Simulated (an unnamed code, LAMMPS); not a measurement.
# A frame of K+ triflate in vinylene carbonate and dimethyl carbonate and a fluorinated ether (TTE) from 300 K (149 atoms): where an added charge goes, part 3 of 4

Does an extra electron or hole in a frame of K+ triflate in vinylene carbonate and dimethyl carbonate and a fluorinated ether (TTE) from 300 K (149 atoms) stay spread out, or do the atoms trap it?

unnamed code; Kohn-Sham DFT, PBE+D3(BJ), PAW (set soft_2), plane waves.

The cell: 35 F, 42 C, 28 O, 42 H, 1 S and 1 K. The network of contacts between molecules at the start is that of the classical potential that made the cell. Only the Γ point is sampled, in a cell whose shortest periodic width is 13 Å. The liquid is relaxed first.

So far. Step 3 (Relaxation): The relaxation converged after 40 steps, 9.49 eV below its start, with a largest force component of 0.052 eV/Å. Step 5 (An extra electron, atoms held): An extra electron, atoms held: the energy stands 4.43 eV above that of the reference, with a moment of 0.32 μB. An odd electron should give 1 μB; this run ended with the carrier shared between both spins.

## 6. An extra electron, atoms relaxed

The atoms now respond to the charge; the energy gained comes from screening by the atoms, from trapping if the charge localises, and from any strain left in the reference.

input.yaml

```yaml
crystal:
  lattice:
    - [12.60533, 0.0, 0.0]
    - [0.0, 12.60533, 0.0]
    - [0.0, 0.0, 12.60533]
  atoms:
    [... the 149 atom lines of step 4 ...]
total_charge: -1
kpoints:
  mp_grid: { grid: [1, 1, 1] }
hamiltonian:
  xc: pbe
  dispersion: d3bj
scf:
  occupations: { method: fermi_dirac, width: 0.01 }
  lower_state_search: "off"
output:
  forces: true
magnetization:
  spin_polarized: true
  initial_magnetization: 1
relax:
  f_tol: 0.05
  max_steps: 90
```

Run with:

```
$ dft run input.yaml --threads 4 --pin off --max-ram 8192MiB --backend cpu --events-out ev --progress --plain --runs-dir out
```

Numbers of over 12 decimals in the logs are rounded to 6 here.

The log of the run:

```text
[...]
Crystal: 149 atoms, lattice volume = 2002.916 Å³
Basis set: ecut = 420 eV, 39127 PW (Γ), exchange–correlation on 180×180×180 points (8 copies of the dense FFT grid, shifted against one another)
Bands: 469, of which v1, the nominal top of the filled ones, is band 320 counted from 1 (319 counted from 0)
Symmetry: 1 space group operations
[...]
k-points: 1
[...]
Starting moments: Σ|m| = 1 μB on 149 of 149 sites
[...]
SCF iter   1: F=—  HF=-57908.473515 eV  |F-HF|=—  |Δ(HF+E_count)|=         —  Δρ=6.27e-2 (↑6.27e-2 ↓6.19e-2)  dr2=3.12e2  dr2_m=1.93e-1  M=1.000 μB ∫|m|=1.054 μB  β_m=1.00  ethr=3.10e-3  ⟨swp⟩=5.0  Hψ=3832  notcnv=0  defer=214
[...]
SCF iter   2: F=—  HF=-57834.452656 eV  |F-HF|=—  |Δ(HF+E_count)|=         —  Δρ=3.54e-2 (↑3.54e-2 ↓3.53e-2)  dr2=9.96e1  dr2_m=1.23e-1  M=0.271 μB ∫|m|=0.449 μB  β_m=0.30  ethr=3.10e-3  ⟨swp⟩=3.0  Hψ=1738  notcnv=0  defer=285
[...]
SCF iter   8: F=—  HF=-57796.408241 eV  |F-HF|=—  |Δ(HF+E_count)|=   8.14e-2  Δρ=2.09e-3 (↑2.09e-3 ↓9.51e-4)  dr2=2.09e-1  dr2_m=2.01e-2  M=0.036 μB ∫|m|=0.145 μB  β_m=0.30  ethr=8.48e-5  ⟨swp⟩=7.5  Hψ=1251  notcnv=0  defer=275
[...]
SCF iter  10: F=—  HF=-57796.399233 eV  |F-HF|=—  |Δ(HF+E_count)|=   1.59e-1  Δρ=1.31e-3 (↑1.31e-3 ↓7.61e-4)  dr2=5.34e-2  dr2_m=7.97e-3  M=0.206 μB ∫|m|=0.269 μB  β_m=0.17  ethr=3.27e-5  ⟨swp⟩=11.0  Hψ=1265  notcnv=0  defer=272
[...]
SCF iter  18: F=-57796.403089 eV  HF=-57796.403093 eV  |F-HF|=3.34e-6  |Δ(HF+E_count)|=   3.33e-6  Δρ=1.59e-5 (↑1.59e-5 ↓1.10e-5)  dr2=7.19e-6  dr2_m=2.59e-6  M=0.324 μB ∫|m|=0.356 μB  β_m=0.34  ethr=9.78e-9  ⟨swp⟩=2.0  Hψ=2294  notcnv=0
SCF iter  19: F=-57796.403095 eV  HF=-57796.403095 eV  |F-HF|=7.28e-9  |Δ(HF+E_count)|=   2.41e-6  Δρ=5.27e-6 (↑4.42e-6 ↓5.27e-6)  dr2=5.31e-7  dr2_m=2.86e-7  M=0.323 μB ∫|m|=0.354 μB  ethr=1.12e-9  ⟨swp⟩=1.0  Hψ=2402  notcnv=0
SCF 1 converged in 19 iterations: F = -57796.403095 eV  dr2 = 5.31e-7
[...]
relax step   1: F+E_penalty+E_count = -57796.40309518 eV  Δ(F+E_penalty+E_count) = +0.000e0 eV  max|allowed force component| = 5.146e-1 eV/Å  Δτ_max = 0.0000 Å  (19 SCF iters, dr2 threshold 6.25e-5 eV, accepted)
[... from here on, the SCF cycles and remarks between the steps are left out ...]
relax step   2: F+E_penalty+E_count = -57796.44186785 eV  Δ(F+E_penalty+E_count) = -3.877e-2 eV  max|allowed force component| = 3.374e-1 eV/Å  Δτ_max = 0.1183 Å  (16 SCF iters, dr2 threshold 1.65e-5 eV, accepted)
relax step   3: F+E_penalty+E_count = -57796.46766364 eV  Δ(F+E_penalty+E_count) = -2.580e-2 eV  max|allowed force component| = 1.191e-1 eV/Å  Δτ_max = 0.1852 Å  (16 SCF iters, dr2 threshold 7.12e-6 eV, accepted)
relax step   4: F+E_penalty+E_count = -57796.48048426 eV  Δ(F+E_penalty+E_count) = -1.282e-2 eV  max|allowed force component| = 1.042e-1 eV/Å  Δτ_max = 0.0740 Å  (17 SCF iters, accepted)
relax step   5: F+E_penalty+E_count = -57796.49192133 eV  Δ(F+E_penalty+E_count) = -1.144e-2 eV  max|allowed force component| = 1.701e-1 eV/Å  Δτ_max = 0.1653 Å  (19 SCF iters, accepted)
relax step   6: F+E_penalty+E_count = -57796.49710311 eV  Δ(F+E_penalty+E_count) = -5.182e-3 eV  max|allowed force component| = 1.358e-1 eV/Å  Δτ_max = 0.0948 Å  (15 SCF iters, dr2 threshold 2.21e-5 eV, accepted)
relax step   7: F+E_penalty+E_count = -57796.50151114 eV  Δ(F+E_penalty+E_count) = -4.408e-3 eV  max|allowed force component| = 7.679e-2 eV/Å  Δτ_max = 0.0569 Å  (10 SCF iters, dr2 threshold 1.18e-5 eV, accepted)
relax step   8: F+E_penalty+E_count = -57796.50419447 eV  Δ(F+E_penalty+E_count) = -2.683e-3 eV  max|allowed force component| = 4.771e-2 eV/Å  Δτ_max = 0.0526 Å  (13 SCF iters, accepted)
SCF converged after 13 iterations
Magnetization: 0.8423 μB (319.9211 up, 319.0789 down)
Absolute magnetization: 0.9245 μB (∫|ρ↑−ρ↓|, with the PAW one-centre terms)
[...]
Per-site moments (μB) at R_I (Å): [(0.000106039, 0.564264), (6.33352701012661e-5, 0.453712), (6.574292223995404e-5, 0.563286), (0.000243954, 0.558957), (0.000225354, 0.567688), [...]
Free energy (F): -57796.504194 eV
[...]
Internal energy: -57796.498315 eV  (E = F + TS)
E sigma→0 (E₀):  -57796.501255 eV
Entropy (-TS):   -0.005880 eV (-0.039 meV/atom)
Fermi energy:    4.389438 eV
[...]
Σ components = -57796.504194   (vs F -57796.504194, Δ=0.00e0)
--- Forces (eV/Å), atoms counted from 1 ---
  atom   1  F      0.00307279     0.00161471     0.00352193
  atom   2  C     -0.00041157    -0.00312191    -0.00449794
  atom   3  F      0.00013363    -0.00097841    -0.00027238
  atom   4  C     -0.00129732    -0.00379558     0.00029804
[...]
atom 149  K      0.00175718     0.00113221    -0.00239140
  max |Σ_I F_I| component: 5.32e-5 eV/Å
--- Relaxed structure (8 steps of the walk, 8 accepted, 0 SCFs on fresh bases) ---
  F+E_penalty+E_count = -57796.50419447 eV   max|allowed force component| = 4.771e-2 eV/Å
  atoms:
    - { symbol: F, position: [0.736012, 0.322507, 0.766611] }
    - { symbol: C, position: [0.686756, 0.246486, 0.706854] }
    - { symbol: F, position: [0.719820, 0.149417, 0.741783] }
    - { symbol: C, position: [0.718782, 0.260313, 0.589512] }
[...]
- { symbol: K, position: [0.277154, 0.072939, 0.673130] }
```

The job ended after 3.3 min (4 threads of AMD EPYC 9R45, shared host; peak memory 4.9 GiB; 13 min of CPU time).

The relaxation converged after 8 steps, 0.101 eV below its start, with a largest force component of 0.048 eV/Å.

An extra electron, atoms relaxed: the energy stands 4.33 eV above that of the reference, with a moment of 0.84 μB.

## 7. An extra electron, levels at the relaxed geometry

A single point at the new geometry gives levels and spin density.

input.yaml

```yaml
crystal:
  lattice:
    - [12.60533, 0.0, 0.0]
    - [0.0, 12.60533, 0.0]
    - [0.0, 0.0, 12.60533]
  atoms:
    - { symbol: F, position: [0.73601, 0.32251, 0.76661] }
    - { symbol: C, position: [0.68676, 0.24649, 0.70685] }
    - { symbol: F, position: [0.71982, 0.14942, 0.74178] }
    - { symbol: C, position: [0.71878, 0.26031, 0.58951] }
    - { symbol: F, position: [0.68533, 0.35872, 0.55608] }
    - { symbol: F, position: [0.66241, 0.18842, 0.53015] }
    [... 137 atom lines left out ...]
    - { symbol: O, position: [0.2536, 0.27191, 0.79301] }
    - { symbol: C, position: [0.40065, 0.4191, 0.76636] }
    - { symbol: F, position: [0.38116, 0.42507, 0.6612] }
    - { symbol: F, position: [0.34263, 0.49445, 0.81549] }
    - { symbol: F, position: [0.50426, 0.44063, 0.78246] }
    - { symbol: K, position: [0.27715, 0.07294, 0.67313] }
total_charge: -1
kpoints:
  mp_grid: { grid: [1, 1, 1] }
hamiltonian:
  xc: pbe
  dispersion: d3bj
scf:
  occupations: { method: fermi_dirac, width: 0.01 }
  lower_state_search: "off"
output:
  forces: true
  stress: true
  populations: true
  dos:
    method: { smearing: { sigma: 0.15 } }
    de: 0.1
    projected: { site_lists: { C: [C], F: [F], H: [H], K: [K], O: [O] } }
  eigenvalues: true
  write_density: true
  write_potential: true
  volumetric_format: npy
magnetization:
  spin_polarized: true
  initial_magnetization: 1
```

The log of the run:

```text
[...]
Crystal: 149 atoms, lattice volume = 2002.916 Å³
Basis set: ecut = 420 eV, 39127 PW (Γ), exchange–correlation on 180×180×180 points (8 copies of the dense FFT grid, shifted against one another)
Bands: 469, of which v1, the nominal top of the filled ones, is band 320 counted from 1 (319 counted from 0)
Symmetry: 1 space group operations
[...]
k-points: 1
[... 13 lines on functional and potentials left out ...]
Starting moments: Σ|m| = 1 μB on 149 of 149 sites
[...]
SCF iter   1: F=—  HF=-57907.572273 eV  |F-HF|=—  |Δ(HF+E_count)|=         —  Δρ=6.44e-2 (↑6.25e-2 ↓6.44e-2)  dr2=3.38e2  dr2_m=6.79e-1  M=1.000 μB ∫|m|=1.066 μB  β_m=1.00  ethr=3.10e-3  ⟨swp⟩=5.0  Hψ=3819  notcnv=0  defer=231
[...]
SCF iter   2: F=—  HF=-57832.396310 eV  |F-HF|=—  |Δ(HF+E_count)|=         —  Δρ=3.63e-2 (↑3.52e-2 ↓3.63e-2)  dr2=9.62e1  dr2_m=5.98e-1  M=0.013 μB ∫|m|=0.155 μB  β_m=0.30  ethr=3.10e-3  ⟨swp⟩=3.0  Hψ=1738  notcnv=0  defer=284
[...]
SCF iter  11: F=—  HF=-57796.501461 eV  |F-HF|=—  |Δ(HF+E_count)|=   6.09e-5  Δρ=4.82e-4 (↑4.82e-4 ↓4.23e-4)  dr2=2.47e-3  dr2_m=3.35e-3  M=0.847 μB ∫|m|=0.906 μB  β_m=0.30  ethr=1.94e-6  ⟨swp⟩=3.0  Hψ=1322  notcnv=0  defer=276
[...]
SCF iter  13: F=—  HF=-57796.503421 eV  |F-HF|=—  |Δ(HF+E_count)|=   2.79e-4  Δρ=6.82e-4 (↑6.82e-4 ↓3.32e-4)  dr2=2.35e-2  dr2_m=4.07e-3  M=0.911 μB ∫|m|=0.969 μB  β_m=0.05  ethr=3.87e-7  ⟨swp⟩=3.0  Hψ=1195  notcnv=0  defer=276
[...]
SCF iter  25: F=-57796.504181 eV  HF=-57796.504181 eV  |F-HF|=4.80e-10  |Δ(HF+E_count)|=   2.42e-9  Δρ=3.24e-7 (↑3.24e-7 ↓2.72e-7)  dr2=1.20e-9  dr2_m=1.45e-9  M=0.842 μB ∫|m|=0.924 μB  β_m=0.38  ethr=3.39e-12  ⟨swp⟩=5.0  Hψ=4416  notcnv=0
SCF iter  26: F=-57796.504181 eV  HF=-57796.504181 eV  |F-HF|=1.89e-10  |Δ(HF+E_count)|=   1.39e-9  Δρ=1.76e-7 (↑1.74e-7 ↓1.76e-7)  dr2=2.95e-10  dr2_m=5.01e-10  M=0.842 μB ∫|m|=0.924 μB  ethr=1.00e-12  ⟨swp⟩=5.0  Hψ=4444  notcnv=0
SCF 1 converged in 26 iterations: F = -57796.504181 eV  dr2 = 2.95e-10
[...]
SCF converged after 26 iterations
Magnetization: 0.8421 μB (319.9211 up, 319.0789 down)
Absolute magnetization: 0.9244 μB (∫|ρ↑−ρ↓|, with the PAW one-centre terms)
[...]
Per-site moments (μB) at R_I (Å): [(0.000106043, 0.564254), (6.329291390041389e-5, 0.453736), (6.575841624606217e-5, 0.563290), (0.000244151, 0.558970), (0.000225375, 0.567720), [...]
Free energy (F): -57796.504181 eV
[...]
Internal energy: -57796.498296 eV  (E = F + TS)
E sigma→0 (E₀):  -57796.501238 eV
Entropy (-TS):   -0.005885 eV (-0.039 meV/atom)
Fermi energy:    4.389511 eV
[...]
Σ components = -57796.504181   (vs F -57796.504181, Δ=0.00e0)
--- Forces (eV/Å), atoms counted from 1 ---
  atom   1  F      0.00363414     0.00185902     0.00323886
  atom   2  C     -0.00417593    -0.00423342    -0.00270196
  atom   3  F      0.00096451    -0.00121544    -0.00018461
  atom   4  C     -0.00009687    -0.00112398     0.00009976
[...]
atom 149  K      0.00183499     0.00106510    -0.00241807
  max |Σ_I F_I| component: 3.39e-5 eV/Å
--- Stress (GPa, compression-positive) ---
       -0.193295       0.016718       0.018597
        0.016718      -0.250149      -0.085087
        0.018597      -0.085088      -0.288328
  P = ⅓ Tr σ = -0.2439 GPa (-2.439 kbar)
--- Band table (eV) ---
[...]
--- Löwdin populations: 149 sites ---
  site symbol       q [e]    m [muB]
     0      F      7.2476     0.0000
     1      C      3.5283     0.0004
     2      F      7.2447     0.0001
[...]
148      K      8.2044     0.0164
  spilling = 0.011773 (of n_electrons = 639.000000)
```

Wall time 60 s (4 threads); peak memory 5 GiB.

An extra electron, levels at the relaxed geometry: the energy stands 4.33 eV above that of the reference, with a moment of 0.84 μB.

The levels nearest the highest filled one (over half full), pooled over k-points and spins:

```csv
level less the highest filled one (eV),occupation
-4.36,1
-4.29,1
-4.09,1
0,0.917
0.0486,0.079
0.0791,0.004
0.234,0
0.239,0
```

Spin density in the bc plane at fractional x = 0.367, with atoms of F and C and O and H and S within 0.2 Å of it.

Ten even steps from '0' (-0.56 × 1e-3 e/Å³) to '9' (1.67 × 1e-3 e/Å³), each cell a mean:
```
222222222232222222222222222234322222
223332222453222222222222222245422222
233333332232222222222222222223322222
223333334322222222322222222222453233
223322223222233222322222222223563212
222222222222234322222222222223223222
222222222222222222222222222222222222
222222222222222222222222222222222222
222222222222222232222222222222222222
222222222222222222222222222222222222
222222222222222222222222222222222243
122222222222222222222222222222222330
222222232232222222222222222222222221
222222223542222222222222222222223322
222222234446422222222222222222344433
332222233235432222222222222222344433
333224423233322222222222222222233333
333228933222223422222222222222222222
333222223322324633332222222222222222
333333333225842222332222332222222222
333333333224432223433222342222222222
333333333222222222222222222222222222
223333332222222222222222222222222222
212233222222222222222222222222222222
```
Columns run along b (12.6 Å), rows up along c (12.6 Å). Atoms in or near the plane, at fractional coordinates: F at (0.70, 0.17), C at (0.61, 0.23), C at (0.51, 0.17), O at (0.43, 0.24), C at (0.32, 0.20), F at (0.15, 0.27), C at (0.28, 0.40), C at (0.84, 0.84), H at (0.83, 0.01), O at (0.96, 0.52), S at (0.28, 0.82), F at (0.43, 0.66).

## 8. Neutral at the geometry of the electron

The neutral cell at the new geometry gives the energy of that geometry without the charge.

input.yaml

```yaml
crystal:
  lattice:
    - [12.60533, 0.0, 0.0]
    - [0.0, 12.60533, 0.0]
    - [0.0, 0.0, 12.60533]
  atoms:
    [... the 149 atom lines of step 7 ...]
kpoints:
  mp_grid: { grid: [1, 1, 1] }
hamiltonian:
  xc: pbe
  dispersion: d3bj
scf:
  occupations: { method: gaussian, width: 0.025 }
output:
  forces: true
  stress: true
  populations: true
  dos:
    method: { smearing: { sigma: 0.15 } }
    de: 0.1
    projected: { site_lists: { C: [C], F: [F], H: [H], K: [K], O: [O] } }
  eigenvalues: true
```

The log of the run:

```text
[...]
Crystal: 149 atoms, lattice volume = 2002.916 Å³
Basis set: ecut = 420 eV, 39127 PW (Γ), exchange–correlation on 180×180×180 points (8 copies of the dense FFT grid, shifted against one another)
Bands: 468, of which v1, the nominal top of the filled ones, is band 319 counted from 1 (318 counted from 0)
Symmetry: 1 space group operations
[...]
k-points: 1
[...]
SCF iter   1: F=—  HF=-57800.792080 eV  |F-HF|=—  |Δ(HF+E_count)|=         —  Δρ=5.76e-3  dr2=6.82e-1  ethr=1.77e-3  ⟨swp⟩=5.0  Hψ=1941  notcnv=0  defer=118
[...]
SCF iter  11: F=-57800.626382 eV  HF=-57800.626382 eV  |F-HF|=6.64e-9  |Δ(HF+E_count)|=   1.96e-8  Δρ=7.50e-7  dr2=1.34e-8  ethr=1.57e-11  ⟨swp⟩=15.0  Hψ=2791  notcnv=0
SCF 1 converged in 11 iterations: F = -57800.626382 eV  dr2 = 1.34e-8
[...]
SCF converged after 11 iterations
Free energy (F): -57800.626382 eV
[...]
Internal energy: -57800.626382 eV  (E = F + TS)
E sigma→0 (E₀):  -57800.626382 eV
Fermi energy:    1.454980 eV
[...]
--- Forces (eV/Å), atoms counted from 1 ---
  atom   1  F      0.00231454     0.00505101    -0.01487626
  atom   2  C     -0.00798105     0.00702562     0.03188435
  atom   3  F      0.00261701    -0.01039292    -0.01383956
  atom   4  C      0.02948578    -0.08199250     0.05158506
  atom   5  F     -0.01954648     0.07271971    -0.03168859
  atom   6  F      0.00186097     0.01485225    -0.01444045
  atom   7  O      0.01119820     0.01087791    -0.04449512
  atom   8  C     -0.02125229    -0.01196452     0.04179758
  atom   9  C      0.07034965     0.13047725    -0.08024424
  atom  10  F     -0.03913043    -0.03810125     0.08343135
  atom  11  F     -0.04170664    -0.09555939    -0.02366274
  atom  12  C      0.07104646     0.01053981     0.03980382
  atom  13  F     -0.02127410    -0.04449613    -0.02244425
  atom  14  F     -0.02638456     0.01575992    -0.00124827
[...]
atom 148  F      0.03668545     0.02508707    -0.01076839
  atom 149  K     -0.00762261     0.06624972     0.03242094
  max |Σ_I F_I| component: 2.80e-5 eV/Å
--- Stress (GPa, compression-positive) ---
       -0.299395       0.060728      -0.133988
        0.060728      -0.474489      -0.133573
       -0.133988      -0.133574      -0.435179
  P = ⅓ Tr σ = -0.4030 GPa (-4.030 kbar)
--- Band table (eV) ---
[...]
--- Löwdin populations: 149 sites ---
  site symbol       q [e]
     0      F      7.2469
     1      C      3.5262
     2      F      7.2448
[...]
148      K      8.1684
  spilling = 0.011654 (of n_electrons = 638.000000)
```

Elapsed: 15 s, on 4 threads; peak memory 3 GiB; 55 s of CPU time.

Neutral at the geometry of the electron: the energy stands 0.205 eV above that of the reference.

[end of part 3 of 4]

[Logs are printed without paths, hosts, clocks, repeated set-up lines and the standing remarks that a program may print on its own settings, such as how far it seeks lower states.]

[Hosts, paths, dates, database ids (printed as entryN), source tags and the programs' standing remarks are cut or masked in the printed files.]
